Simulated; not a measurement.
**K on Al(100): change of the work function**

Wanted: Δφ(θ) for K/Al(100), starting from the hollow site.

Main program and level: unnamed code; plane-wave DFT, RPBE, built-in PAW, in the first sound run; inputs show where later runs differ.

## Step 1: Starting point

The cell holds 4 atoms: 4 Al. Cell: a = 2.864 Å, b = 2.864 Å, c = 24.075 Å, α = 90.0°, β = 90.0°, γ = 90.0°. Vacuum lies along c.

## Step 2: The clean slab

The bare slab comes first, as the zero from which every change is counted. The two lowest layers are held at bulk places and the upper ones relax. The dipole correction removes the false field that a one-sided slab makes across the periodic vacuum, so each face gets a flat vacuum level of its own.

Contents of input.yaml:

```yaml
crystal:
  lattice:
    - [2.8637824638, 0.0, 0.0]
    - [0.0, 2.8637824638, 0.0]
    - [0.0, 0.0, 24.075]
  atoms:
    - { symbol: Al, position: [0.5, 0.5, 0.3738317757] }
    - { symbol: Al, position: [0.0, 0.0, 0.4579439252] }
    - { symbol: Al, position: [0.5, 0.5, 0.5420560748] }
    - { symbol: Al, position: [0.0, 0.0, 0.6261682243] }
kpoints:
  mp_grid: { grid: [10, 10, 1] }
hamiltonian:
  xc: rpbe
scf:
  occupations: { method: fermi_dirac, width: 0.1 }
  convergence: { dr2_threshold: 1.0e-08 }
efield:
  axis: 3
  dipole_correction: true
  ramp_position: 0.97
  ramp_width: 0.06
relax:
  f_tol: 0.02
  max_steps: 60
  constraints: [{ sites: [0, 1] }]
output:
  write_potential: true
  write_density: true
  volumetric_format: npy
```

Command:

```
$ dft run input.yaml --threads 4 --pin off --max-ram 6144MiB --backend cpu --events-out ev --progress --plain --runs-dir out
```

Numbers of over 12 decimals in the logs are rounded to 6 here.

What it wrote:

```text
Engine: dft, aarch64-unknown-linux-gnu
Pseudopotentials: kind: paw
Pseudopotential: Al, paw, valence charge 3, recommended cutoff 420 eV (normal), Al.paw
Functional definition: RPBE
  parameter kappa = 0.804
  parameter beta = 0.066725
  exchange = rpbe_x(kappa = kappa, mu = beta*pi^2/3)
  correlation = pbe_c(beta = beta)
Crystal: 4 atoms, lattice volume = 197.445 Å³
Basis set: ecut = 420 eV, 3877 PW (Γ), exchange–correlation on 40×40×324 points (8 copies of the dense FFT grid, shifted against one another)
Bands: 10, of which v1, the nominal top of the filled ones, is band 6 counted from 1 (5 counted from 0)
Symmetry: 8 space group operations
k-points: 21 of 100
Non-local potential: Al, projectors of the file, l = 0: 2, l = 1: 2, l = 2: 1
PAW form: soft (Blöchl's): semilocal exchange-correlation on the pseudo side does not see the compensation charge
PAW frozen core: Al, regenerated for the run's functional, and the local potential with it (the file was generated under x = pbe(κ = 0.804, μ = 0.219515), c = pbe(β = 0.066725))
PAW one-centre angular grid: Al, 110 points (default); XC on 64 Gauss nodes
Initial density: superposition of atomic densities (neutral atoms: chi_scale 0, normalization atom), corrected by the library's trained network
Initial wavefunctions: pseudopotential atomic-orbital guess
Functional: x = rpbe, c = pbe(β = 0.066725)
SCF iter   1: F=—  HF=-2160.871320 eV  |F-HF|=—  |Δ(HF+E_count)|=         —  Δρ=1.63e-3  dr2=1.23e-2  ethr=1.77e-3  p=0.000 e·Å  D=4.85e-14 V/Å  ΔV_dip=-0.00 eV  dr2_dipole=1.86e-8  V_vac-E_F(+/−)=4.08/4.08 eV  ⟨swp⟩=7.9  Hψ=1862  notcnv=0
efield: sawtooth ramp at fractional position 0.9700 (set: `efield.ramp_position`, or a place that a band, a saddle search or an elastic batch's reference lends), width 0.0600; the density the first Hamiltonian is built on has a dipole p = 0.000 e·Å; the dipole correction subtracts the counter field D = 4.85e-14 V/Å, which shifts the + side's vacuum level by -0.00 eV against the − side's; the planar-averaged density in the ramp window peaks in size at 7.4e-6 e/Å³
preconditioner: auto → LDOS  [metal: Δε(μ)=0.086 eV  Ē_g=6.213 eV  σ=0.100 eV  W_gap=0.21  n_scr=12 (ndim 8)  ℏωp=9.2 eV  f_vac=0.539  D(μ)=2.16/eV (n_scr^D=10)  β→1.0]
SCF iter   2: F=—  HF=-2160.868648 eV  |F-HF|=—  |Δ(HF+E_count)|=   2.67e-3  Δρ=3.57e-4  dr2=2.47e-4  ethr=1.03e-4  p=0.000 e·Å  D=1.22e-5 V/Å  ΔV_dip=-0.00 eV  dr2_dipole=7.08e-9  V_vac-E_F(+/−)=4.28/4.28 eV  ⟨swp⟩=2.5  Hψ=517  notcnv=0
SCF iter   3: F=—  HF=-2160.868893 eV  |F-HF|=—  |Δ(HF+E_count)|=   2.45e-4  Δρ=9.63e-5  dr2=4.68e-5  ethr=2.06e-6  p=-0.000 e·Å  D=-2.56e-6 V/Å  ΔV_dip=0.00 eV  dr2_dipole=8.38e-10  V_vac-E_F(+/−)=4.28/4.28 eV  ⟨swp⟩=2.3  Hψ=374  notcnv=0
SCF iter   4: F=—  HF=-2160.869091 eV  |F-HF|=—  |Δ(HF+E_count)|=   1.98e-4  Δρ=3.47e-5  dr2=4.49e-6  ethr=3.90e-7  p=0.000 e·Å  D=1.21e-6 V/Å  ΔV_dip=-0.00 eV  dr2_dipole=5.77e-13  V_vac-E_F(+/−)=4.28/4.28 eV  ⟨swp⟩=2.2  Hψ=337  notcnv=0
SCF iter   5: F=—  HF=-2160.869095 eV  |F-HF|=—  |Δ(HF+E_count)|=   3.88e-6  Δρ=7.12e-6  dr2=1.27e-7  ethr=3.74e-8  p=0.000 e·Å  D=6.31e-7 V/Å  ΔV_dip=-0.00 eV  dr2_dipole=3.12e-14  V_vac-E_F(+/−)=4.28/4.28 eV  ⟨swp⟩=2.5  Hψ=370  notcnv=0
SCF iter   6: F=-2160.869095 eV  HF=-2160.869095 eV  |F-HF|=9.39e-9  |Δ(HF+E_count)|=   2.91e-7  Δρ=9.89e-7  dr2=2.26e-9  ethr=8.33e-11  p=-0.000 e·Å  D=-1.56e-7 V/Å  ΔV_dip=0.00 eV  dr2_dipole=8.33e-13  V_vac-E_F(+/−)=4.28/4.28 eV  ⟨swp⟩=10.2  Hψ=1520  notcnv=0
SCF 1 converged in 6 iterations: F = -2160.869095 eV  dr2 = 2.26e-9
  greatest PAW one-centre occupation: 0.470 electrons in one spin orbital (limit 2), on the Al atom at site 3 (counted from 0), in its partial waves of l = 0
relax step   1: F+E_penalty+E_count = -2160.86909535 eV  Δ(F+E_penalty+E_count) = +0.000e0 eV  max|allowed force component| = 2.402e-1 eV/Å  Δτ_max = 0.0000 Å  (6 SCF iters, accepted)
Initial density: handed on by an earlier stage of this run
Initial wavefunctions: those handed on with the density
iter 1 solved again at ethr=8.43e-4 eV; its pass at ethr=3.10e-3 eV (dr2=1.01e-1 eV) is discarded
SCF iter   1: F=—  HF=-2160.906376 eV  |F-HF|=—  |Δ(HF+E_count)|=         —  Δρ=2.50e-3  dr2=9.58e-2  ethr=8.43e-4  p=-0.000 e·Å  D=-1.64e-7 V/Å  ΔV_dip=0.00 eV  dr2_dipole=1.21e-2  V_vac-E_F(+/−)=4.27/4.27 eV  ⟨swp⟩=1.3  Hψ=1602  notcnv=0
efield: sawtooth ramp at fractional position 0.9700 (set: `efield.ramp_position`, or a place that a band, a saddle search or an elastic batch's reference lends), width 0.0600; the density the first Hamiltonian is built on has a dipole p = -0.000 e·Å; the dipole correction subtracts the counter field D = -1.64e-7 V/Å, which shifts the + side's vacuum level by +0.00 eV against the − side's; the planar-averaged density in the ramp window peaks in size at 1.1e-7 e/Å³
preconditioner: auto → LDOS  [metal: Δε(μ)=0.121 eV  Ē_g=6.101 eV  σ=0.100 eV  W_gap=0.29  n_scr=12 (ndim 8)  ℏωp=9.2 eV  f_vac=0.528  D(μ)=2.24/eV (n_scr^D=10)  β→1.0]
SCF iter   2: F=—  HF=-2160.896670 eV  |F-HF|=—  |Δ(HF+E_count)|=   9.71e-3  Δρ=7.50e-4  dr2=1.46e-2  ethr=7.98e-4  p=0.001 e·Å  D=9.99e-4 V/Å  ΔV_dip=-0.02 eV  dr2_dipole=4.05e-3  V_vac-E_F(+/−)=4.25/4.27 eV  ⟨swp⟩=2.0  Hψ=269  notcnv=0
SCF iter   3: F=—  HF=-2160.896089 eV  |F-HF|=—  |Δ(HF+E_count)|=   5.81e-4  Δρ=2.38e-4  dr2=3.79e-4  ethr=1.21e-4  p=0.001 e·Å  D=1.03e-3 V/Å  ΔV_dip=-0.02 eV  dr2_dipole=4.43e-5  V_vac-E_F(+/−)=4.24/4.26 eV  ⟨swp⟩=1.7  Hψ=292  notcnv=0
SCF iter   4: F=—  HF=-2160.896143 eV  |F-HF|=—  |Δ(HF+E_count)|=   5.35e-5  Δρ=4.80e-5  dr2=3.31e-5  ethr=3.16e-6  p=0.001 e·Å  D=8.31e-4 V/Å  ΔV_dip=-0.02 eV  dr2_dipole=1.37e-6  V_vac-E_F(+/−)=4.24/4.26 eV  ⟨swp⟩=2.3  Hψ=357  notcnv=0
SCF iter   5: F=—  HF=-2160.896364 eV  |F-HF|=—  |Δ(HF+E_count)|=   2.21e-4  Δρ=1.27e-5  dr2=2.73e-6  ethr=2.76e-7  p=0.001 e·Å  D=9.18e-4 V/Å  ΔV_dip=-0.02 eV  dr2_dipole=4.67e-7  V_vac-E_F(+/−)=4.24/4.26 eV  ⟨swp⟩=2.0  Hψ=315  notcnv=0
SCF iter   6: F=—  HF=-2160.896364 eV  |F-HF|=—  |Δ(HF+E_count)|=   3.42e-7  Δρ=2.45e-6  dr2=5.11e-8  ethr=2.28e-8  p=0.001 e·Å  D=9.46e-4 V/Å  ΔV_dip=-0.02 eV  dr2_dipole=3.43e-9  V_vac-E_F(+/−)=4.23/4.26 eV  ⟨swp⟩=1.9  Hψ=286  notcnv=0
SCF iter   7: F=-2160.896364 eV  HF=-2160.896364 eV  |F-HF|=7.82e-9  |Δ(HF+E_count)|=   5.02e-8  Δρ=6.42e-7  dr2=1.53e-9  ethr=8.33e-11  p=0.001 e·Å  D=9.60e-4 V/Å  ΔV_dip=-0.02 eV  dr2_dipole=3.90e-11  V_vac-E_F(+/−)=4.23/4.26 eV  ⟨swp⟩=9.9  Hψ=1471  notcnv=0
SCF 2 converged in 7 iterations: F = -2160.896364 eV  dr2 = 1.53e-9
  greatest PAW one-centre occupation: 0.472 electrons in one spin orbital (limit 2), on the Al atom at site 3 (counted from 0), in its partial waves of l = 0
relax step   2: F+E_penalty+E_count = -2160.89636437 eV  Δ(F+E_penalty+E_count) = -2.727e-2 eV  max|allowed force component| = 2.516e-2 eV/Å  Δτ_max = 0.1949 Å  (7 SCF iters, accepted)
SCF iter   1: F=—  HF=-2160.896593 eV  |F-HF|=—  |Δ(HF+E_count)|=         —  Δρ=2.58e-4  dr2=9.40e-4  ethr=9.47e-5  p=0.001 e·Å  D=9.60e-4 V/Å  ΔV_dip=-0.02 eV  dr2_dipole=1.52e-4  V_vac-E_F(+/−)=4.23/4.26 eV  ⟨swp⟩=2.0  Hψ=748  notcnv=0
efield: sawtooth ramp at fractional position 0.9700 (set: `efield.ramp_position`, or a place that a band, a saddle search or an elastic batch's reference lends), width 0.0600; the density the first Hamiltonian is built on has a dipole p = 0.001 e·Å; the dipole correction subtracts the counter field D = 9.60e-4 V/Å, which shifts the + side's vacuum level by -0.02 eV against the − side's; the planar-averaged density in the ramp window peaks in size at 6.8e-8 e/Å³
preconditioner: auto → LDOS  [metal: Δε(μ)=0.146 eV  Ē_g=6.123 eV  σ=0.100 eV  W_gap=0.34  n_scr=12 (ndim 8)  ℏωp=9.2 eV  f_vac=0.532  D(μ)=2.22/eV (n_scr^D=10)  β→1.0]
SCF iter   2: F=—  HF=-2160.896472 eV  |F-HF|=—  |Δ(HF+E_count)|=   1.21e-4  Δρ=7.31e-5  dr2=1.19e-4  ethr=7.84e-6  p=0.001 e·Å  D=8.81e-4 V/Å  ΔV_dip=-0.02 eV  dr2_dipole=3.14e-5  V_vac-E_F(+/−)=4.24/4.26 eV  ⟨swp⟩=2.4  Hψ=469  notcnv=0
SCF iter   3: F=—  HF=-2160.896470 eV  |F-HF|=—  |Δ(HF+E_count)|=   2.16e-6  Δρ=2.23e-5  dr2=3.29e-6  ethr=9.95e-7  p=0.001 e·Å  D=8.61e-4 V/Å  ΔV_dip=-0.02 eV  dr2_dipole=2.89e-7  V_vac-E_F(+/−)=4.24/4.26 eV  ⟨swp⟩=1.5  Hψ=262  notcnv=0
SCF iter   4: F=—  HF=-2160.896670 eV  |F-HF|=—  |Δ(HF+E_count)|=   2.00e-4  Δρ=5.24e-6  dr2=2.26e-7  ethr=2.74e-8  p=0.001 e·Å  D=8.88e-4 V/Å  ΔV_dip=-0.02 eV  dr2_dipole=7.15e-9  V_vac-E_F(+/−)=4.24/4.26 eV  ⟨swp⟩=2.2  Hψ=366  notcnv=0
SCF iter   5: F=—  HF=-2160.896670 eV  |F-HF|=—  |Δ(HF+E_count)|=   5.24e-8  Δρ=1.37e-6  dr2=1.91e-8  ethr=1.88e-9  p=0.001 e·Å  D=8.93e-4 V/Å  ΔV_dip=-0.02 eV  dr2_dipole=1.25e-9  V_vac-E_F(+/−)=4.24/4.26 eV  ⟨swp⟩=2.5  Hψ=337  notcnv=0
SCF iter   6: F=-2160.896670 eV  HF=-2160.896670 eV  |F-HF|=5.16e-9  |Δ(HF+E_count)|=   1.49e-8  Δρ=5.01e-7  dr2=1.31e-9  ethr=8.33e-11  p=0.001 e·Å  D=8.92e-4 V/Å  ΔV_dip=-0.02 eV  dr2_dipole=6.05e-11  V_vac-E_F(+/−)=4.24/4.26 eV  ⟨swp⟩=9.0  Hψ=1327  notcnv=0
SCF 3 converged in 6 iterations: F = -2160.896670 eV  dr2 = 1.31e-9
relax step   3: F+E_penalty+E_count = -2160.89666972 eV  Δ(F+E_penalty+E_count) = -3.053e-4 eV  max|allowed force component| = 3.446e-3 eV/Å  Δτ_max = 0.0199 Å  (6 SCF iters, accepted)
NSCF: frozen V_eff on 21 k-points
the band table was solved once a step of the walk had ended and its energy, with any forces and stress, was formed, with the checks that follow a solve (2247 applications of the Hamiltonian). They found nothing against the state; the energy, forces and stress were not computed again (output.eigenvalues in the input reference)
SCF converged after 6 iterations
Free energy (F): -2160.896670 eV
Harris-Foulkes:  -2160.896670 eV  (|F-HF|=5.16e-9)
Internal energy: -2160.827069 eV  (E = F + TS)
E sigma→0 (E₀):  -2160.861870 eV
Entropy (-TS):   -0.069600 eV (-17.400 meV/atom)
Fermi energy:    -0.077863 eV
Dipole field:    D = 0.000902 V/Å  (p = 0.000984 e·Å, saw-weighted, corrected)
Work function:   Φ+ = 4.2378 eV   Φ− = 4.2595 eV
Levels:          The Fermi level and band energies are counted from a zero that moves with the ramp; work functions are not
--- Per-component energies (eV) ---
  E_band       = -48.728439
  E_kinetic    = 84.604190
  E_local      = -2681.527283  (includes V_loc(G=0)·N_el)
  E_nonlocal   = 40.382795
  E_hartree    = 1315.928625
  E_xc         = -155.908807
  E_vxc        = -110.628438  (∫ρ·V_xc dr)
  E_paw        = -1880.007599  (= ΣΔE_a)
  E_vpaw       = -13.416056  (= ΣTr[D̂ρ^β])
  E_aug_tail   = -0.000005  (compensation charges beyond the density's cutoff)
  E_efield     = 0.000000  (sawtooth field / dipole correction)
  E_vefield    = -0.000752  (∫n·V_field dr)
  E_ewald      = 1115.770060
  E_core_change = -0.069045  (= ΣΔE_core)
  E_smearing   = -0.069600  (= −TS)
  E_closure    = 0.000000  (closes the sum)
  Σ components = -2160.896670   (vs F -2160.896670, Δ=0.00e0)
--- Forces (eV/Å), atoms counted from 1 ---
  atom   1  Al    -0.00000000     0.00000000    -0.21747042
  atom   2  Al     0.00000000     0.00000000     0.21302298
  atom   3  Al     0.00000000     0.00000000     0.00100078
  atom   4  Al    -0.00000000     0.00000000     0.00344603
  max |Σ_I F_I| component: 6.24e-7 eV/Å
--- Band table (eV; the first three rows and the last of 21) ---
  k-point 0: bands = ["-10.5050", "-9.2435", "-7.1224", "-4.4367", "-2.1255", "1.2038", "3.2299", "4.0536", "4.3877", "5.7260"]
  k-point 1: bands = ["-10.3251", "-9.0649", "-6.9456", "-4.2608", "-1.9577", "1.3668", "3.3071", "3.4055", "4.2358", "4.4231"]
  k-point 2: bands = ["-9.7867", "-8.5304", "-6.4165", "-3.7351", "-1.4564", "0.5460", "1.7447", "1.9142", "3.7982", "3.9537"]
  k-point 20: bands = ["-2.3658", "-2.3658", "-1.2099", "-1.2099", "-1.0407", "-0.9773", "0.2665", "0.3256", "0.7963", "0.7963"]
--- Relaxed structure (3 steps of the walk, 3 accepted, 0 SCFs on fresh bases) ---
  F+E_penalty+E_count = -2160.89666972 eV   max|allowed force component| = 3.446e-3 eV/Å
  atoms:
    - { symbol: Al, position: [0.5, 0.5, 0.373832] }
    - { symbol: Al, position: [0.0, 0.0, 0.457944] }
    - { symbol: Al, position: [0.5, 0.5, 0.546336] }
    - { symbol: Al, position: [0, 0.0, 0.633438] }
```

Elapsed: 11 s, on 4 threads of Arm Neoverse N1, shared host; peak memory 0.38 GiB; 25 s of CPU time.

The steps of the relaxation:

```tsv
step	energy less that of the first step (eV)	largest force component (eV/Å)
1	0.0000	0.2402
2	-0.0273	0.0252
3	-0.0276	0.0034
```

Forces are held to the 8 operations that the run works with; a distortion that breaks them can't arise in this run.

The atoms that moved most (Å):

```tsv
atom	dx	dy	dz	length
Al4	0.000	0.000	0.175	0.175
Al3	0.000	0.000	0.103	0.103
```

The relaxed structure:

```cif
data_structure
_symmetry_space_group_name_H-M 'P 1'
_symmetry_Int_Tables_number 1
_cell_length_a 2.8638
_cell_length_b 2.8638
_cell_length_c 24.0750
_cell_angle_alpha 90.000
_cell_angle_beta 90.000
_cell_angle_gamma 90.000
_cell_volume 197.45
loop_
_atom_site_label
_atom_site_type_symbol
_atom_site_fract_x
_atom_site_fract_y
_atom_site_fract_z
_atom_site_occupancy
Al1 Al 0.50000 0.50000 0.37383 1
Al2 Al 0.00000 0.00000 0.45794 1
Al3 Al 0.50000 0.50000 0.54634 1
Al4 Al 0.00000 0.00000 0.63344 1
```

Numbers from this step:

```
energy at zero smearing        : -2160.8619 eV
work function, upper face      : 4.238 eV
work function, lower face      : 4.260 eV
dipole along the normal        : 9.84e-4 e·Å
step between the vacuum levels : -0.02172 eV
```

Running mean over 2.025 Å of the planar mean; the ramp of the sawtooth is left out. The electron's electrostatic potential energy less the Fermi level by z:

```tsv
z (Å)	electron's electrostatic potential energy less the Fermi level (eV)
3.0	4.26
3.5	4.26
4.0	4.26
4.5	4.26
5.0	4.25
5.5	4.24
6.0	4.19
6.5	4.03
7.0	3.47
7.5	1.86
8.0	-0.506
8.5	-2.79
9.0	-4.15
9.5	-4.51
10.0	-4.61
10.5	-4.65
11.0	-4.59
11.5	-4.34
12.0	-4.25
12.5	-4.26
13.0	-4.45
13.5	-4.42
14.0	-4.30
14.5	-4.24
15.0	-4.22
15.5	-3.60
16.0	-1.68
16.5	0.702
17.0	2.82
17.5	3.81
18.0	4.12
18.5	4.20
19.0	4.23
19.5	4.24
20.0	4.24
20.5	4.24
21.0	4.24
```

The relaxation took 3 steps and lowered the energy by 0.028 eV; the largest force on the free atoms ends at 0.0034 eV/Å.

The work function of the upper face is 4.24 eV.

[end of part 1 of 5]

[Logs are printed without paths, hosts, clocks, repeated set-up lines and the standing remarks that a program may print on its own settings, such as how far it seeks lower states.]

[Hosts, paths, dates, database ids (printed as entryN), source tags and the programs' standing remarks are cut or masked in the printed files.]

[Maps of the electrostatic potential energy from the program leave out the sawtooth potential of an applied field or a dipole correction, so their vacuum need not be flat; planar profiles and work functions include it.]
